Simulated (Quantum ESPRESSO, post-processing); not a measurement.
# 1T-SnS2 on 1T-HfS2, AA stacking: a series in the field along the normal, part 4 of 4

Wanted: a table for 1T-SnS2 on 1T-HfS2, AA stacking against the field along the normal, and what can be fitted to it.

Quantum ESPRESSO 7.5; plane-wave DFT, PBE, GBRV ultrasoft pseudopotentials.

So far. Step 2 (Variable-cell relaxation of the reference):  The last row is no step: it is a fresh SCF in the final cell with a new plane-wave basis, +7 meV from the row before. Step 5 (Band structure, 0 V/Å): Along this path the valence top lies at Γ and the conduction bottom at M.

## Step 7: Self-consistent run, 0.4 V/Å

File m9.scf.in:

```
&control
  prefix = 'm9.scf'
  outdir = './out'
  pseudo_dir = './pseudo'
  calculation = 'scf'
  tprnfor = .true.
  tefield = .true.
  dipfield = .true.
/
&system
  ibrav = 0
  nat = 6
  ntyp = 3
  ecutwfc = 40
  ecutrho = 200
  occupations = 'smearing'
  smearing = 'fd'
  degauss = 0.002
  edir = 3
  emaxpos = 0.97
  eopreg = 0.04
  eamp = 0.00777876
  nbnd = 31
/
&electrons
  conv_thr = 1e-09
  mixing_beta = 0.4
  electron_maxstep = 120
  mixing_mode = 'plain'
  startingpot = 'file'
/
ATOMIC_SPECIES
  S   32.0600  s_pbe_v1.4.uspp.F.UPF
  Hf  178.4900  hf_pbe_v1.uspp.F.UPF
  Sn  118.7100  sn_pbe_v1.4.uspp.F.UPF
CELL_PARAMETERS angstrom
  3.63152957800000 0.00000000000000 0.00000000000000
  -1.81576478900000 3.14499686900000 0.00000000000000
  0.00000000000000 0.00000000000000 25.22732603300000
ATOMIC_POSITIONS crystal
  S   0.666666666700 0.333333333300 0.340514530200
  Hf  0.000000000000 0.000000000000 0.397864804400
  S   0.333333333300 0.666666666700 0.455130112900
  S   0.666666666700 0.333333333300 0.570664974900
  Sn  0.000000000000 0.000000000000 0.629814409300
  S   0.333333333300 0.666666666700 0.689075402800
K_POINTS automatic
  12 12 1 0 0 0
```

Run with:

```bash
> cp -r out/m0.scf.save out/m9.scf.save
> OMP_NUM_THREADS=1 mpirun -n 4 pw.x -nk 4 -in m9.scf.in > m9.scf.out
```

What it wrote:

```text
[banner, memory and clock lines left out]
Program PWSCF v.7.5 starts
[...]
number of electrons       =        50.00
     number of Kohn-Sham states=           31
     kinetic-energy cutoff     =      40.0000  Ry
     charge density cutoff     =     200.0000  Ry
[...]
number of k points=    74  Fermi-Dirac smearing, width (Ry)=  0.0020
[...]
Dense  grid:    93059 G-vectors     FFT dimensions: (  32,  32, 216)
[...]
The initial density is read from file :
[...]
negative rho (up, down):  1.113E-01 0.000E+00
[...]
Starting wfcs are   38 randomized atomic wfcs
[...]
negative rho (up, down):  1.106E-01 0.000E+00
[...]
estimated scf accuracy    <       3.00070486 Ry
[...]
negative rho (up, down):  1.105E-01 0.000E+00
[...]
estimated scf accuracy    <    1119.51683253 Ry
[...]
negative rho (up, down):  1.106E-01 0.000E+00
[...]
estimated scf accuracy    <       0.90973386 Ry
[...]
negative rho (up, down):  1.107E-01 0.000E+00
[...]
estimated scf accuracy    <       0.08176145 Ry
[...]
negative rho (up, down):  1.108E-01 0.000E+00
[...]
estimated scf accuracy    <       0.02329299 Ry
[...]
negative rho (up, down):  1.109E-01 0.000E+00
[...]
estimated scf accuracy    <       0.01563270 Ry
[...]
negative rho (up, down):  1.110E-01 0.000E+00
[...]
estimated scf accuracy    <       0.01011642 Ry
[...]
negative rho (up, down):  1.111E-01 0.000E+00
[...]
estimated scf accuracy    <       0.00650729 Ry
[...]
negative rho (up, down):  1.111E-01 0.000E+00
[...]
estimated scf accuracy    <       0.00559389 Ry
[...]
negative rho (up, down):  1.112E-01 0.000E+00
[...]
estimated scf accuracy    <       0.00331402 Ry
[...]
negative rho (up, down):  1.120E-01 0.000E+00
[...]
estimated scf accuracy    <       0.00220195 Ry
[...]
negative rho (up, down):  1.126E-01 0.000E+00
[...]
estimated scf accuracy    <       0.00091483 Ry
[...]
negative rho (up, down):  1.116E-01 0.000E+00
[...]
estimated scf accuracy    <       0.00014628 Ry
[...]
negative rho (up, down):  1.113E-01 0.000E+00
[...]
estimated scf accuracy    <       0.00000948 Ry
[...]
negative rho (up, down):  1.113E-01 0.000E+00
[...]
estimated scf accuracy    <       0.00000891 Ry
[...]
negative rho (up, down):  1.113E-01 0.000E+00
[...]
estimated scf accuracy    <       0.00000040 Ry
[...]
negative rho (up, down):  1.113E-01 0.000E+00
[...]
estimated scf accuracy    <       0.00000015 Ry
[...]
negative rho (up, down):  1.113E-01 0.000E+00
[...]
estimated scf accuracy    <          7.1E-09 Ry
[...]
negative rho (up, down):  1.113E-01 0.000E+00
[...]
estimated scf accuracy    <          3.0E-09 Ry
[...]
negative rho (up, down):  1.113E-01 0.000E+00
[...]
Computed dipole along edir(3) :
        Dipole                0.4532 Ry au,          1.1518 Debye
        Dipole field          0.0029 Ry au,
        E field amplitude [Ha a.u.]:  7.7788E-03
        Potential amp.        0.4439 Ry
        Total length         45.7658 bohr
[...]
the Fermi energy is     0.4835 ev
!    total energy              =    -415.02672790 Ry
     estimated scf accuracy    <          6.0E-10 Ry
     smearing contrib. (-TS)   =      -0.00000000 Ry
     internal energy E=F+TS    =    -415.02672790 Ry
[...]
one-electron contribution =   -2116.40656633 Ry
     hartree contribution      =    1068.09519795 Ry
     xc contribution           =    -152.64058710 Ry
     ewald contribution        =     785.93095055 Ry
     electric field correction =      -0.00572296 Ry
     convergence has been achieved in  20 iterations
     negative rho (up, down):  1.113E-01 0.000E+00
[...]
Total force =     0.011269     Total SCF correction =     0.000099
[...]
```

Run time: 3.4 min. Hardware: 4 MPI ranks of Arm Neoverse V2, shared host; peak memory 1 GiB; 14 min of CPU time.

Read from the output:

- free energy: -5646.7263 eV
- Fermi energy: 0.4835 eV
- dipole along the normal: 0.2398 e·Å
- valence top, on the run's zero: -0.09020 eV
- conduction bottom, on the run's zero: 1.018 eV
- gap by band count: 1.108 eV

## Step 8: SCF with pw.x, -0.4 V/Å

m10.scf.in is the input of step 7 with these lines changed:

```diff
@@ -1,3 +1,3 @@
 &control
-  prefix = 'm9.scf'
+  prefix = 'm10.scf'
   outdir = './out'
@@ -21,3 +21,3 @@
   eopreg = 0.04
-  eamp = 0.00777876
+  eamp = -0.00777876
   nbnd = 31
```

Run with:

```bash
> cp -r out/m0.scf.save out/m10.scf.save
> OMP_NUM_THREADS=1 mpirun -n 4 pw.x -nk 4 -in m10.scf.in > m10.scf.out
```

What it wrote:

```text
[banner, memory and clock lines left out]
Program PWSCF v.7.5 starts
[...]
number of electrons       =        50.00
     number of Kohn-Sham states=           31
     kinetic-energy cutoff     =      40.0000  Ry
     charge density cutoff     =     200.0000  Ry
[...]
number of k points=    74  Fermi-Dirac smearing, width (Ry)=  0.0020
[...]
Dense  grid:    93059 G-vectors     FFT dimensions: (  32,  32, 216)
[...]
The initial density is read from file :
[...]
negative rho (up, down):  1.113E-01 0.000E+00
[...]
Starting wfcs are   38 randomized atomic wfcs
[...]
negative rho (up, down):  1.112E-01 0.000E+00
[...]
estimated scf accuracy    <       1.44146867 Ry
[...]
negative rho (up, down):  1.109E-01 0.000E+00
[...]
estimated scf accuracy    <     712.58744192 Ry
[...]
negative rho (up, down):  1.109E-01 0.000E+00
[...]
estimated scf accuracy    <       0.27353033 Ry
[...]
negative rho (up, down):  1.109E-01 0.000E+00
[...]
estimated scf accuracy    <       0.03124492 Ry
[...]
negative rho (up, down):  1.110E-01 0.000E+00
[...]
estimated scf accuracy    <       0.02166224 Ry
[...]
negative rho (up, down):  1.110E-01 0.000E+00
[...]
estimated scf accuracy    <       0.02055705 Ry
[...]
negative rho (up, down):  1.111E-01 0.000E+00
[...]
estimated scf accuracy    <       0.01635844 Ry
[...]
negative rho (up, down):  1.111E-01 0.000E+00
[...]
estimated scf accuracy    <       0.01277516 Ry
[...]
negative rho (up, down):  1.111E-01 0.000E+00
[...]
estimated scf accuracy    <       0.00982274 Ry
[...]
negative rho (up, down):  1.112E-01 0.000E+00
[...]
estimated scf accuracy    <       0.00739483 Ry
[...]
negative rho (up, down):  1.129E-01 0.000E+00
[...]
estimated scf accuracy    <       0.00332147 Ry
[...]
negative rho (up, down):  1.117E-01 0.000E+00
[...]
estimated scf accuracy    <       0.00005957 Ry
[...]
negative rho (up, down):  1.114E-01 0.000E+00
[...]
estimated scf accuracy    <       0.00002929 Ry
[...]
negative rho (up, down):  1.114E-01 0.000E+00
[...]
estimated scf accuracy    <       0.00000913 Ry
[...]
negative rho (up, down):  1.113E-01 0.000E+00
[...]
estimated scf accuracy    <       0.00000500 Ry
[...]
negative rho (up, down):  1.113E-01 0.000E+00
[...]
estimated scf accuracy    <       0.00000057 Ry
[...]
negative rho (up, down):  1.113E-01 0.000E+00
[...]
estimated scf accuracy    <       0.00000012 Ry
[...]
negative rho (up, down):  1.113E-01 0.000E+00
[...]
estimated scf accuracy    <       0.00000006 Ry
[...]
negative rho (up, down):  1.113E-01 0.000E+00
[...]
estimated scf accuracy    <       0.00000001 Ry
[...]
negative rho (up, down):  1.113E-01 0.000E+00
[...]
estimated scf accuracy    <          1.3E-09 Ry
[...]
negative rho (up, down):  1.113E-01 0.000E+00
[...]
Computed dipole along edir(3) :
        Dipole               -0.4621 Ry au,         -1.1746 Debye
        Dipole field         -0.0030 Ry au,
        E field amplitude [Ha a.u.]: -7.7788E-03
        Potential amp.       -0.4386 Ry
        Total length         45.7658 bohr
[...]
the Fermi energy is     0.2967 ev
!    total energy              =    -415.02686596 Ry
     estimated scf accuracy    <          4.0E-10 Ry
     smearing contrib. (-TS)   =      -0.00000000 Ry
     internal energy E=F+TS    =    -415.02686596 Ry
[...]
one-electron contribution =   -2116.51336696 Ry
     hartree contribution      =    1068.20169217 Ry
     xc contribution           =    -152.64033246 Ry
     ewald contribution        =     785.93095055 Ry
     electric field correction =      -0.00580926 Ry
     convergence has been achieved in  21 iterations
     negative rho (up, down):  1.113E-01 0.000E+00
[...]
Total force =     0.011779     Total SCF correction =     0.000094
[...]
```

Wall time 3.5 min (4 MPI ranks); peak memory 1.3 GiB; 14 min of CPU time.

Numbers from this step:

* free energy: -5646.7282 eV
* Fermi energy: 0.2967 eV
* dipole along the normal: -0.2445 e·Å
* valence top, on the run's zero: -0.1469 eV
* conduction bottom, on the run's zero: 0.7519 eV
* gap by band count: 0.8988 eV

## Step 9: The series side by side

The series in one table, energies over the lowest:

```csv
the field along the normal,dipole (e Å),gap along the path (eV),"upper vacuum line at the top atoms, over the zero (eV)","lower vacuum line at the bottom atoms, over the zero (eV)",energy (eV)
-0.4 V/Å,-0.2445,0.8983,6.432,6.075,0.0000
-0.3 V/Å,-0.1839,0.9862,6.438,6.163,0.0214
-0.2 V/Å,-0.1234,1.068,6.447,6.25,0.0368
-0.1 V/Å,-0.06287,1.136,6.456,6.339,0.0461
-0.05 V/Å,-0.03258,1.164,6.461,6.384,0.0485
0 V/Å,-0.002311,1.187,6.466,6.43,0.0494
0.05 V/Å,0.02792,1.205,6.472,6.474,0.0487
0.1 V/Å,0.05825,1.219,6.476,6.52,0.0466
0.2 V/Å,0.1187,1.237,6.487,6.608,0.0377
0.3 V/Å,0.1791,1.193,6.452,6.652,0.0228
0.4 V/Å,0.2398,1.1,6.363,6.645,0.0019
```

## Step 10: A check by hand

4πα/A = 180.95 × 0.6055 e Å²/V / 11.421 Å² = 9.59 Å.

In linear response the energy changes by −(p₀ + p)E/2: at 0.2 V/Å, −(-0.0023 + 0.1187) × 0.2/2 = -0.0116 eV; the runs give -0.0116 eV.

## Step 11: Summary of results

| Property | Result |
| --- | --- |
| 4πα/A from the weak fields | 9.59 Å |
| gap along the path, at -0.4 V/Å and at 0.4 V/Å | 0.90, 1.10 eV |
| upper vacuum line at the top atoms, over the zero, at -0.4 V/Å and at 0.4 V/Å | 6.43, 6.36 eV |
| lower vacuum line at the bottom atoms, over the zero, at -0.4 V/Å and at 0.4 V/Å | 6.08, 6.64 eV |

In words: The series holds 11 members; 4πα/A from the weak fields: 9.59 Å (PBE, GBRV ultrasoft). The strongest fields leave the weak-field line by 0.1 % of the induced dipole. From -0.4 V/Å to 0.4 V/Å the gap along the path goes from 0.90 to 1.10 eV by way of 1.24 at 0.2 V/Å. From -0.4 V/Å to 0.4 V/Å the upper vacuum line at the top atoms, over the zero goes from 6.43 to 6.36 eV by way of 6.49 at 0.2 V/Å. From -0.4 V/Å to 0.4 V/Å the lower vacuum line at the bottom atoms, over the zero goes from 6.08 to 6.64 eV, not quite steadily. Ions are held; semilocal gaps are too small; in strong fields empty levels can belong to the vacuum; one stacking. The layers share one strained lattice.

[Logs are printed without paths, hosts, clocks, repeated set-up lines and the standing remarks that a program may print on its own settings, such as how far it seeks lower states.]

[Hosts, paths, dates, database ids (printed as entryN), source tags and the programs' standing remarks are cut or masked in the printed files.]

[Maps of the electrostatic potential energy from the unnamed code leave out the sawtooth potential of an applied field or a dipole correction, so their vacuum need not be flat; planar profiles and work functions include it.]
